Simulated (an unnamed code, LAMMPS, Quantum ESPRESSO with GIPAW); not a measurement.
# Melt-quench, DFT and GIPAW on a model phosphate glass, part 3 of 3

LAMMPS, the unnamed code and Quantum ESPRESSO with GIPAW; PBE.

So far. Step 3 (Electric field gradients): The largest coupling is 95.4 MHz, on Ba6 (Ba[7]).

### 6. NMR parameters atom by atom

To read the numbers as a spectroscopist would, each atom is sorted by its first and second neighbours.

Shifts follow from reference lines fitted to measured solids with this functional and these files. 31P: δ = (280.8 − σ) / 1.327, zero at 85 % H3PO4, fitted to 6 measured sites in AlPO4, BPO4, CaHPO4·2H2O, GaPO4, Li3PO4 and NH4H2PO4, with a scatter of 0.93 ppm (standard error over the points kept). Those crystals were relaxed in atoms and cell by the unnamed code on the PAW set used for this model (soft_1). The σ that goes into the line is σ_iso plus the shape term of a spherical sample, 7.5 ppm here.

The shieldings hold no macroscopic shape term. Neighbours count within bond cut-offs, each next neighbour once, also across a shared edge; Qn counts bridges to any network cation, and angles are those at anions between two network cations; modifiers count anions within a fixed reach (Li 2.6, Na and Ca 3.0, Sr 3.2, Ba 3.4, K 3.45 Å to O), and bonds to H stay out of an anion's mean; (×n) marks like atoms. Qn is a tetrahedron with n bridging anions; a number in brackets is a coordination number. C_Q is for 17O and 137Ba.

```csv
atom,surroundings,further,mean bond (Å),bridge angle (°),σ_iso (ppm),span (ppm),δ_iso (ppm),C_Q (MHz),η_Q
P1,Q0,-,1.560,-,285.3,83.3,-9.1,-,-
P2,Q2,next 2 P,1.562,134,300.7,228.1,-20.6,-,-
P3,Q1,next 1 P,1.569,131,281.0,164.9,-5.8,-,-
P4,Q1,next 1 P,1.569,137,289.0,177.6,-11.8,-,-
Ba5,Ba[7],-,2.780,-,5200,319,-,-90.0,0.38
Ba6,Ba[7],-,2.773,-,5192,506,-,-95.4,0.66
Ba7,Ba[5],-,2.661,-,5280,350,-,89.8,0.93
Ba8,Ba[7],-,2.785,-,5135,326,-,77.2,0.94
O9,non-bridging P-O,near 2 Ba,1.536,-,88.7,92.8,-,-5.44,0.29
O10,non-bridging P-O,near 2 Ba,1.532,-,92.0,116.1,-,-5.68,0.43
O11,non-bridging P-O,near 3 Ba,1.591,-,50.7,86.9,-,-5.05,0.11
O12,non-bridging P-O,near 2 Ba,1.525,-,103.8,83.2,-,-5.61,0.14
O13,non-bridging P-O,near 2 Ba,1.530,-,93.7,143.7,-,-5.62,0.28
O14,non-bridging P-O,near 2 Ba,1.569,-,58.2,135.1,-,-5.30,0.02
O15,non-bridging P-O,near 1 Ba,1.508,-,121.0,122.5,-,-5.30,0.23
O16,non-bridging P-O,near 2 Ba,1.529,-,108.7,84.9,-,-5.49,0.24
O17,non-bridging P-O,near 2 Ba,1.516,-,106.7,84.1,-,-5.44,0.19
O18,bridging P-O-P,near 1 Ba,1.647,131,103.7,90.6,-,-8.22,0.58
O19,non-bridging P-O,near 2 Ba,1.553,-,53.7,150.6,-,-5.23,0.12
O20,non-bridging P-O,near 1 Ba,1.527,-,92.0,225.0,-,-5.18,0.11
O21,bridging P-O-P,near 1 Ba,1.644,137,113.5,88.1,-,-8.21,0.46
O22,non-bridging P-O,near 3 Ba,1.544,-,95.1,54.6,-,-5.40,0.08
```

Gathered by surroundings (P_Q = |C_Q| (1 + η²/3)^½):

```
nucleus      surroundings  atoms  scale  mean (ppm)     range (ppm)  mean P_Q (MHz)
    31P                Q1      2  δ_iso        -8.8   -11.8 to -5.8               -
    31P                Q0      1  δ_iso        -9.1               -               -
    31P                Q2      1  δ_iso       -20.6               -               -
    17O  non-bridging P-O     12  σ_iso        88.7   50.7 to 121.0            5.44
    17O    bridging P-O-P      2  σ_iso       108.6  103.7 to 113.5            8.58
  137Ba             Ba[7]      3  σ_iso        5176    5135 to 5200           94.04
  137Ba             Ba[5]      1  σ_iso        5280               -          101.77
```

Simulated spectrum: 31P MAS at 25 kHz, 9.4 T (162.2 MHz), lines broadened by 6 ppm; rigid lattice, with dipolar and J couplings left out.

| δ (ppm) | intensity |
| --- | --- |
| 185 | 0.00 |
| 174 | 0.00 |
| 163 | 0.00 |
| 151 | 0.00 |
| 140 | 0.01 |
| 128 | 0.00 |
| 117 | 0.00 |
| 106 | 0.00 |
| 94 | 0.00 |
| 83 | 0.00 |
| 72 | 0.00 |
| 60 | 0.00 |
| 49 | 0.00 |
| 37 | 0.00 |
| 26 | 0.00 |
| 15 | 0.01 |
| 3 | 0.02 |
| -8 | 0.97 |
| -9 | 1.00 |
| -19 | 0.45 |
| -20 | 0.49 |
| -31 | 0.02 |
| -42 | 0.00 |
| -53 | 0.00 |
| -65 | 0.00 |
| -76 | 0.00 |
| -88 | 0.00 |
| -99 | 0.00 |
| -110 | 0.00 |
| -122 | 0.00 |
| -133 | 0.00 |
| -144 | 0.00 |
| -156 | 0.00 |
| -167 | 0.01 |
| -179 | 0.00 |
| -190 | 0.00 |
| -201 | 0.00 |
| -212 | 0.00 |

Well-separated maxima, weaker and overlapping ones left out (ppm: height): -9: 1.00, -20: 0.49. Spinning sidebands lie 154 ppm apart.

### 7. What the settings change

One setting is changed on the same model to see how far the values hang on it.

Mean and r.m.s. change of σ_iso (ppm) by element against the run above.

| run | P mean | P r.m.s. | O mean | O r.m.s. | Ba mean | Ba r.m.s. |
| --- | --- | --- | --- | --- | --- | --- |
| one k-point, (¼, ¼, ¼) | +1.6 | 2.7 | +4.2 | 7.4 | +17.7 | 19.9 |

### 8. What came out

```yaml
non_bridging_anions_per_network_cation: 3.00
31p_in_q1: 2 atoms, mean δ_iso -8.8 ppm
31p_in_q0: 1 atom, mean δ_iso -9.1 ppm
31p_in_q2: 1 atom, mean δ_iso -20.6 ppm
17o_non_bridging_p_o: 12 atoms, mean σ_iso 88.7 ppm, mean P_Q 5.44 MHz
17o_bridging_p_o_p: 2 atoms, mean σ_iso 108.6 ppm, mean P_Q 8.58 MHz
137ba_ba_with_7_neighbours: 3 atoms, mean σ_iso 5176 ppm, mean P_Q 94.04 MHz
137ba_ba_with_5_neighbours: 1 atom, mean σ_iso 5280 ppm, mean P_Q 101.77 MHz
```

In words: The 22 atoms fall into 7 classes of surroundings; 31P covers δ_iso -20.6 to -5.8 ppm over Q1, Q0 and Q2. The mean 31P shift doesn't fall clearly at every step from Q0 to Q2 here (+0.2 and -11.8 ppm per bridge), as the usual order would have it; the classes hold few atoms. Non-bridging oxygens have smaller couplings than bridging ones (mean P_Q 5.4 against 8.6 MHz), as their bonds to the modifiers are more ionic. Over the 12 sites of class non-bridging P-O, σ_iso falls with the mean bond length, by 9.0 ppm for each 0.01 Å (correlation -0.92). The cell grew by 21.2 % in volume. With one k-point, (¼, ¼, ¼) the shieldings of Ba move most, by 19.9 ppm r.m.s. The shares of structural units belong to this one small cell, cooled at 10 K/ps, and are not those of a real glass; strain and the lack of motion tend to raise C_Q of tetrahedral and modifier sites. With so few bridging anions this composition lies at or beyond the edge of glass formation, so the cell is a disordered model more than a glass that can be cast. In tests on four oxide crystals this set-up gave field gradients 4 to 9 % above those of a second PAW code at oxygen, and 6 % below at Al in corundum. Spin-orbit coupling is missing, which matters for the heavy atoms and their light neighbours. Semilocal functionals place the empty d states of Ba too low, which deshields neighbouring O and F too much. The k mesh (2×2×2, shifted) is coarse and was not converged for this cell.

[Banner, clock, file and message-heading lines were taken out of the pw.x and gipaw.x logs.]

[Logs are printed without paths, hosts, clocks, repeated set-up lines and the standing remarks that a program may print on its own settings, such as how far it seeks lower states.]

[Hosts, paths, dates, database ids (printed as entryN), source tags and the programs' standing remarks are cut or masked in the printed files.]

[Where a shifted k mesh is named, it is that of the shielding runs; field gradients and relaxations by the unnamed code can have run on the unshifted mesh.]

[This study's Quantum ESPRESSO runs used a patched development version (8.0dev).]
